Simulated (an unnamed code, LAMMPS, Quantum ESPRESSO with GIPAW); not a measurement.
# B14MgO22: from melt to NMR spectrum, part 2 of 3

LAMMPS, the unnamed code and Quantum ESPRESSO with GIPAW; PBE.

So far: A classical quench; Relaxing the model.

## (3) Electric field gradients

Quadrupolar couplings follow from the ground-state density, with its shape near the nuclei restored by PAW, so they come from a single point.

This step: DFT, PBE, plane waves, PAW, scalar-relativistic, field gradients; PAW set soft_1, on the relaxed atoms.

input.yaml

```yaml
crystal:
  lattice:
    - [6.85024228, -0.01177908, -0.18350166]
    - [-0.01177908, 7.82348747, 0.46281107]
    - [-0.18350166, 0.46281107, 8.14257938]
  atoms:
    - { symbol: B, position: [0.67465961, 0.73645215, 0.91524224] }
    - { symbol: B, position: [0.72864483, 0.29426214, 0.30968023] }
[... 29 atom lines left out ...]
    - { symbol: O, position: [0.87895939, 0.23063205, 0.66388501] }
    - { symbol: O, position: [0.38925378, 0.347573, 0.97375081] }
    - { symbol: O, position: [0.93009476, 0.64575442, 0.36475736] }
    - { symbol: O, position: [0.65883125, 0.45501431, 0.32511599] }
    - { symbol: O, position: [0.25741174, 0.71234463, 0.37707351] }
    - { symbol: O, position: [0.17452812, 0.38157898, 0.58983227] }
  symmetry: { detect: false }
kpoints:
  mp_grid: { grid: [2, 2, 2] }
scf:
  occupations: { method: fixed }
hamiltonian:
  xc: pbe
  pseudopotentials: { kind: paw, frozen_core: stored, paw: { folder: soft_1 } }
output:
  forces: true
  stress: true
  efg: { quadrupole_moments_barn: { B: 0.04059, Mg: 0.1994, O: -0.02558 } }
  write_density: true
  write_potential: true
  elf: true
  volumetric_format: npy
```

Started as:

```console
dft run input.yaml --threads 8 --pin off --max-ram 14336MiB --backend cpu --events-out ev --progress --plain --runs-dir out
```

What it wrote:

```text
[... set-up, SCF cycles and energies left out ...]
--- PAW observables at the nuclei: V_zz in 10²¹ V/m², potentials from the cell's mean, atoms counted from 1 ---
  atom   1  B  V_zz =    +2.567929   η = 0.1418   by run symmetry: not_imposed   C_q = +2.5203 MHz
            electrostatic potential = -317.565075 V   contact ρ = none
  atom   2  B  V_zz =    +2.417615   η = 0.0902   by run symmetry: not_imposed   C_q = +2.3728 MHz
            electrostatic potential = -317.078600 V   contact ρ = none
  atom   3  B  V_zz =    +2.255372   η = 0.7557   by run symmetry: not_imposed   C_q = +2.2136 MHz
            electrostatic potential = -318.949687 V   contact ρ = none
  atom   4  B  V_zz =    +2.133224   η = 0.3816   by run symmetry: not_imposed   C_q = +2.0937 MHz
            electrostatic potential = -317.849656 V   contact ρ = none
  atom   5  B  V_zz =    +2.696552   η = 0.1197   by run symmetry: not_imposed   C_q = +2.6466 MHz
            electrostatic potential = -317.177333 V   contact ρ = none
  atom   6  B  V_zz =    +2.669395   η = 0.1276   by run symmetry: not_imposed   C_q = +2.6199 MHz
            electrostatic potential = -317.575624 V   contact ρ = none
  atom   7  B  V_zz =    -0.660318   η = 0.4860   by run symmetry: not_imposed   C_q = -0.6481 MHz
            electrostatic potential = -316.717147 V   contact ρ = none
  atom   8  B  V_zz =    +2.585773   η = 0.2399   by run symmetry: not_imposed   C_q = +2.5378 MHz
            electrostatic potential = -318.086179 V   contact ρ = none
  atom   9  B  V_zz =    +2.710141   η = 0.1209   by run symmetry: not_imposed   C_q = +2.6599 MHz
            electrostatic potential = -317.133459 V   contact ρ = none
  atom  10  B  V_zz =    +2.786450   η = 0.2232   by run symmetry: not_imposed   C_q = +2.7348 MHz
            electrostatic potential = -317.567765 V   contact ρ = none
  atom  11  B  V_zz =    +2.417583   η = 0.1940   by run symmetry: not_imposed   C_q = +2.3728 MHz
            electrostatic potential = -317.726142 V   contact ρ = none
  atom  12  B  V_zz =    +2.223329   η = 0.3362   by run symmetry: not_imposed   C_q = +2.1821 MHz
            electrostatic potential = -317.022227 V   contact ρ = none
  atom  13  B  V_zz =    +2.280865   η = 0.2241   by run symmetry: not_imposed   C_q = +2.2386 MHz
            electrostatic potential = -317.448538 V   contact ρ = none
  atom  14  B  V_zz =    +2.565374   η = 0.0967   by run symmetry: not_imposed   C_q = +2.5178 MHz
            electrostatic potential = -317.727340 V   contact ρ = none
  atom  15  Mg V_zz =    +2.057509   η = 0.9434   by run symmetry: not_imposed   C_q = +9.9202 MHz
            electrostatic potential = -1097.507437 V   contact ρ = none
  atom  16  O  V_zz =   +11.335356   η = 0.7490   by run symmetry: not_imposed   C_q = -7.0112 MHz
            electrostatic potential = -616.712371 V   contact ρ = none
  atom  17  O  V_zz =   +10.218144   η = 0.1571   by run symmetry: not_imposed   C_q = -6.3201 MHz
            electrostatic potential = -615.949746 V   contact ρ = none
  atom  18  O  V_zz =   +11.196748   η = 0.4430   by run symmetry: not_imposed   C_q = -6.9254 MHz
            electrostatic potential = -616.734144 V   contact ρ = none
  atom  19  O  V_zz =   -11.232670   η = 0.6302   by run symmetry: not_imposed   C_q = +6.9476 MHz
            electrostatic potential = -616.253826 V   contact ρ = none
  atom  20  O  V_zz =   +10.725312   η = 0.8230   by run symmetry: not_imposed   C_q = -6.6338 MHz
            electrostatic potential = -616.435221 V   contact ρ = none
  atom  21  O  V_zz =   +12.049142   η = 0.5467   by run symmetry: not_imposed   C_q = -7.4527 MHz
            electrostatic potential = -616.793025 V   contact ρ = none
  atom  22  O  V_zz =   +10.187270   η = 0.6078   by run symmetry: not_imposed   C_q = -6.3010 MHz
            electrostatic potential = -616.793244 V   contact ρ = none
  atom  23  O  V_zz =    +9.825355   η = 0.6675   by run symmetry: not_imposed   C_q = -6.0772 MHz
            electrostatic potential = -617.036675 V   contact ρ = none
  atom  24  O  V_zz =    +9.744226   η = 0.6589   by run symmetry: not_imposed   C_q = -6.0270 MHz
            electrostatic potential = -616.626796 V   contact ρ = none
  atom  25  O  V_zz =   +11.117426   η = 0.7124   by run symmetry: not_imposed   C_q = -6.8764 MHz
[...]
atom  26  O  V_zz =   +10.513215   η = 0.1703   by run symmetry: not_imposed   C_q = -6.5027 MHz
[...]
atom  27  O  V_zz =    +9.727262   η = 0.3622   by run symmetry: not_imposed   C_q = -6.0165 MHz
[...]
atom  28  O  V_zz =    +8.747943   η = 0.1260   by run symmetry: not_imposed   C_q = -5.4108 MHz
[...]
atom  29  O  V_zz =   -13.324467   η = 0.5647   by run symmetry: not_imposed   C_q = +8.2415 MHz
[...]
atom  30  O  V_zz =    +9.742291   η = 0.0959   by run symmetry: not_imposed   C_q = -6.0258 MHz
            electrostatic potential = -616.673418 V   contact ρ = none
  atom  31  O  V_zz =   +11.416069   η = 0.8060   by run symmetry: not_imposed   C_q = -7.0611 MHz
            electrostatic potential = -616.355924 V   contact ρ = none
  atom  32  O  V_zz =    +8.909404   η = 0.3925   by run symmetry: not_imposed   C_q = -5.5107 MHz
            electrostatic potential = -617.211963 V   contact ρ = none
  atom  33  O  V_zz =   -10.245422   η = 0.8669   by run symmetry: not_imposed   C_q = +6.3370 MHz
            electrostatic potential = -616.597326 V   contact ρ = none
  atom  34  O  V_zz =   +10.029587   η = 0.2799   by run symmetry: not_imposed   C_q = -6.2035 MHz
            electrostatic potential = -616.705403 V   contact ρ = none
  atom  35  O  V_zz =   +10.391711   η = 0.5825   by run symmetry: not_imposed   C_q = -6.4275 MHz
            electrostatic potential = -616.326759 V   contact ρ = none
  atom  36  O  V_zz =    +9.134496   η = 0.8501   by run symmetry: not_imposed   C_q = -5.6499 MHz
            electrostatic potential = -616.731414 V   contact ρ = none
  atom  37  O  V_zz =    -6.797957   η = 0.5385   by run symmetry: not_imposed   C_q = +4.2047 MHz
            electrostatic potential = -618.949756 V   contact ρ = none
--- Band table (eV; the first three rows and the last of 8) ---
[...]
```

Wall time 7.6 s (8 threads of Arm Neoverse V1, shared host); peak memory 2.1 GiB.

The largest coupling is 9.9 MHz, on Mg15 (Mg[6]).

Electrostatic potential energy in the ab plane at fractional z = 0.342, with atoms of B and Mg and O within 0.2 Å of it. With pseudopotentials it is smooth inside the atoms' cores, unlike the true potential.

Ten even steps from '_' (-42 eV) to '@' (9 eV), each cell a mean:
```
__..**@@@@@@@@%%%%@@@@@@@@@@@@@@@@##..
..::##@@@@@@%%%%%%%%@@@@@@@@@@@@@@%%--
++**%%@@@@%%##++==**%%@@@@@@@@@@@@@@##
****##%%%%##++..__--++==++@@@@@@@@@@%%
****####==----..__--::__..**@@@@@@@@%%
####%%++....::++==**::____==##%%##++++
++%%%%**::::++%%%%%%**----::::++--....
++%%%%%%####%%@@@@@@@@%%==____::::__..
##%%####%%%%@@@@@@@@@@%%++..__--++--==
%%**::::++##%%@@@@@@@@%%==--++##%%%%%%
##::____..**%%@@@@@@@@==....++%%@@@@@@
##::____..**%%@@@@@@%%--____++%%@@@@%%
%%++::::++##%%@@@@@@@@**::::**%%%%@@@@
%%%%####%%%%@@@@@@@@@@%%**--::++##**##
**%%%%%%%%%%@@@@@@@@@@%%++____--==::::
==%%%%##==--##@@@@@@@@%%**::..====....
++==**==....==%%%%%%##====****####==--
..__::++::::++##**##++::::##%%@@@@%%**
..__::**######++==****==++@@@@@@@@%%**
--::++%%%%%%%%****##%%@@@@@@@@@@@@@@##
..::##@@@@@@%%%%%%%%@@@@@@@@@@@@@@%%--
```
Columns run along a (6.9 Å; values clipped at the 3rd and 97th percentile), rows up along b (7.8 Å). Atoms in or near the plane, at fractional coordinates: B at (0.06, 0.13), B at (0.73, 0.62), Mg at (0.15, 0.46), O at (0.01, 0.96), O at (0.60, 0.75), O at (0.93, 0.65), O at (0.66, 0.46).

Valence density in the ab plane at fractional z = 0.342, with atoms of B and Mg and O within 0.2 Å of it. It is the smooth field of the valence electrons, not physical close to the nuclei.

Ten steps, logarithmic in the rise over the least value, from '0' (0 e/Å³) to '9' (16 e/Å³), each cell a mean:
```
8741001221000000147
7641011221100000136
4421112222222100023
3222333323455310012
2224565434687421122
3235776434687532355
5224665322466434577
5212443101234334677
4211211000123333455
2255300000135542222
1599610000357752111
1599610001368752100
1256300000246642111
3111110000124433344
4212332000123334566
5224564211234334577
4335775212455422455
3335664323566421233
3333333223455310012
5432112222222100023
7641001211110000136
```
Columns run along a (6.9 Å), rows up along b (7.8 Å). Atoms in or near the plane, at fractional coordinates: B at (0.06, 0.13), B at (0.73, 0.62), Mg at (0.15, 0.46), O at (0.01, 0.96), O at (0.60, 0.75), O at (0.93, 0.65), O at (0.66, 0.46).

## (4) The SCF step for GIPAW

gipaw.x reads the ground state of pw.x, so the SCF is repeated there with files that carry the core reconstruction and a tight threshold.

A patched development version of Quantum ESPRESSO. The PAW files were made with ld1.x from the pslibrary 1.0.0 recipes, with GIPAW reconstruction switched on.

scf.in

```
&control
  calculation = 'scf'
  prefix = 'x'
  outdir = './tmp/'
  pseudo_dir = './'
/
&system
  ibrav = 0
  nat = 37
  ntyp = 3
  ecutwfc = 60
  ecutrho = 390
  nbnd = 92
  nosym = .true.
/
&electrons
  conv_thr = 1.0d-09
  mixing_beta = 0.7
  electron_maxstep = 100
/
ATOMIC_SPECIES
  B 10.810 B.pbe-n-kjpaw_psl.1.0.0-gipaw.UPF
  Mg 24.305 Mg.pbe-spnl-kjpaw_psl.1.0.0-gipaw.UPF
  O 15.999 O.pbe-n-kjpaw_psl.1.0.0-gipaw.UPF
CELL_PARAMETERS angstrom
  6.85024228 -0.01177908 -0.18350166
  -0.01177908 7.82348747 0.46281107
  -0.18350166 0.46281107 8.14257938
ATOMIC_POSITIONS crystal
  B 0.67465961 0.73645215 0.91524224
  B 0.72864483 0.29426214 0.30968023
  B 0.04935884 0.32706489 0.69975110
  B 0.17901195 0.82438445 0.71641456
  B 0.41459128 0.11087036 0.26635177
  B 0.41314191 0.80021835 0.31119523
  B 0.06170771 0.78675647 0.42225798
  B 0.70292511 0.25276394 0.72800934
  B 0.03740878 0.67113739 -0.01792464
  B 0.20130100 0.41216119 0.97092489
  B 0.51178218 -0.01469765 0.74163909
  B 0.05947769 0.12503985 0.31866007
  B 0.73405938 0.61811318 0.34454831
  B 0.53042395 0.45006715 0.89881428
  Mg 0.15048298 0.46157856 0.35735094
  O 0.13739538 0.78556814 0.88094003
  O 0.92888279 0.26650456 0.30476611
  O 0.34738800 0.91311658 0.67651227
  O 0.14880916 0.53455488 0.07585272
  O 0.84239228 0.67585127 0.00469268
  O 0.01307451 0.95981999 0.34235919
  O 0.67700891 0.38972281 0.81614564
  O 0.06137199 0.36121679 0.86696622
  O 0.65485129 0.90310873 0.84886044
  O 0.60338277 0.74862827 0.34006357
  O 0.05147774 0.77703790 0.59842774
  O 0.54484247 0.15319726 0.68928481
  O 0.24939106 0.20218103 0.30127200
  O 0.37973463 0.95416496 0.21361954
  O 0.52191989 0.62441564 -0.09348106
  O 0.60300984 0.16325338 0.28747074
  O 0.87895939 0.23063205 0.66388501
  O 0.38925378 0.34757300 0.97375081
  O 0.93009476 0.64575442 0.36475736
  O 0.65883125 0.45501431 0.32511599
  O 0.25741174 0.71234463 0.37707351
  O 0.17452812 0.38157898 0.58983227
K_POINTS automatic
  2 2 2 1 1 1
```

Started as:

```console
mpirun -np 8 pw.x -nk 2 -in scf.in > scf.out
```

What it wrote:

```text
bravais-lattice index     =            0
     lattice parameter (alat)  =      12.9497  a.u.
     unit-cell volume          =    2933.1882 (a.u.)^3
     number of atoms/cell      =           37
     number of atomic types    =            3
     number of electrons       =       184.00
     number of Kohn-Sham states=           92
     kinetic-energy cutoff     =      60.0000  Ry
     charge density cutoff     =     390.0000  Ry
     scf convergence threshold =      1.0E-09
     mixing beta               =       0.7000
     number of iterations used =            8  plain     mixing
     Exchange-correlation= SLA-PW-PBX-PBC
                           (   1   4   3   4   0   0   0)
[...]
B                 3.00    10.81000     B ( 1.00)
     Mg               10.00    24.30500     Mg( 1.00)
     O                 6.00    15.99900     O ( 1.00)

     No symmetry found
[...]
number of k points=     4
[...]
Dense  grid:   381437 G-vectors     FFT dimensions: (  81,  96, 100)

     Smooth grid:   184091 G-vectors     FFT dimensions: (  64,  75,  80)

     Check: negative core charge=   -0.000004

     Initial potential from superposition of free atoms

     starting charge     183.9951, renormalised to     184.0000
     Starting wfcs are  149 randomized atomic wfcs

     Self-consistent Calculation

     iteration #  1     ecut=    60.00 Ry     beta= 0.70
     Davidson diagonalization with overlap
     ethr =  1.00E-02,  avg # of iterations =  2.0

     negative rho (up, down):  2.129E-04 0.000E+00

     total energy              =   -1217.13513035 Ry
     estimated scf accuracy    <       7.49467852 Ry

     iteration #  2     ecut=    60.00 Ry     beta= 0.70
     Davidson diagonalization with overlap
     ethr =  4.07E-03,  avg # of iterations =  5.5

     negative rho (up, down):  5.693E-04 0.000E+00

     total energy              =   -1220.75235124 Ry
     estimated scf accuracy    <       1.93121040 Ry

     iteration #  3     ecut=    60.00 Ry     beta= 0.70
     Davidson diagonalization with overlap
     ethr =  1.05E-03,  avg # of iterations =  6.0

     negative rho (up, down):  2.210E-04 0.000E+00

     total energy              =   -1221.40692691 Ry
     estimated scf accuracy    <       0.73692109 Ry

     iteration #  4     ecut=    60.00 Ry     beta= 0.70
     Davidson diagonalization with overlap
     ethr =  4.01E-04,  avg # of iterations =  3.5

     negative rho (up, down):  8.571E-06 0.000E+00

     total energy              =   -1221.40753856 Ry
     estimated scf accuracy    <       0.27359293 Ry

     iteration #  5     ecut=    60.00 Ry     beta= 0.70
     Davidson diagonalization with overlap
     ethr =  1.49E-04,  avg # of iterations =  8.0

     negative rho (up, down):  3.017E-04 0.000E+00

     total energy              =   -1221.62149787 Ry
     estimated scf accuracy    <       0.16412721 Ry

     iteration #  6     ecut=    60.00 Ry     beta= 0.70
     Davidson diagonalization with overlap
     ethr =  8.92E-05,  avg # of iterations =  2.0

     negative rho (up, down):  9.076E-04 0.000E+00

     total energy              =   -1221.59919598 Ry
     estimated scf accuracy    <       0.05687960 Ry

[...]
total energy              =   -1221.63872626 Ry
[...]
iteration # 31     ecut=    60.00 Ry     beta= 0.70
     Davidson diagonalization with overlap
     ethr =  5.84E-13,  avg # of iterations = 11.8

     negative rho (up, down):  7.145E-04 0.000E+00

     total energy              =   -1221.63872626 Ry
     estimated scf accuracy    <          4.4E-09 Ry

     iteration # 32     ecut=    60.00 Ry     beta= 0.70
     Davidson diagonalization with overlap
     ethr =  5.84E-13,  avg # of iterations =  5.5

     negative rho (up, down):  7.145E-04 0.000E+00

     total energy              =   -1221.63872626 Ry
     estimated scf accuracy    <          1.1E-09 Ry

     iteration # 33     ecut=    60.00 Ry     beta= 0.70
     Davidson diagonalization with overlap
     ethr =  5.84E-13,  avg # of iterations =  7.0

     negative rho (up, down):  7.145E-04 0.000E+00

     End of self-consistent calculation
     [one-electron energies left out]

!    total energy              =   -1221.63872626 Ry
     total all-electron energy =     -4410.891336 Ry
     estimated scf accuracy    <          2.7E-10 Ry

     The total energy is the sum of the following terms:
     one-electron contribution =    -668.98067414 Ry
     hartree contribution      =     418.88086189 Ry
     xc contribution           =    -224.91576028 Ry
     ewald contribution        =    -448.05941262 Ry
     one-center paw contrib.   =    -298.56374110 Ry

     convergence has been achieved in  33 iterations
[...]
JOB DONE.
```

(Continued in part 3 of 3.)

[Banner, clock, file and message-heading lines were taken out of the pw.x and gipaw.x logs.]

[Logs are printed without paths, hosts, clocks, repeated set-up lines and the standing remarks that a program may print on its own settings, such as how far it seeks lower states.]

[Hosts, paths, dates, database ids (printed as entryN), source tags and the programs' standing remarks are cut or masked in the printed files.]

[Where a shifted k mesh is named, it is that of the shielding runs; field gradients and relaxations by the unnamed code can have run on the unshifted mesh.]

[This study's Quantum ESPRESSO runs used a patched development version (8.0dev).]
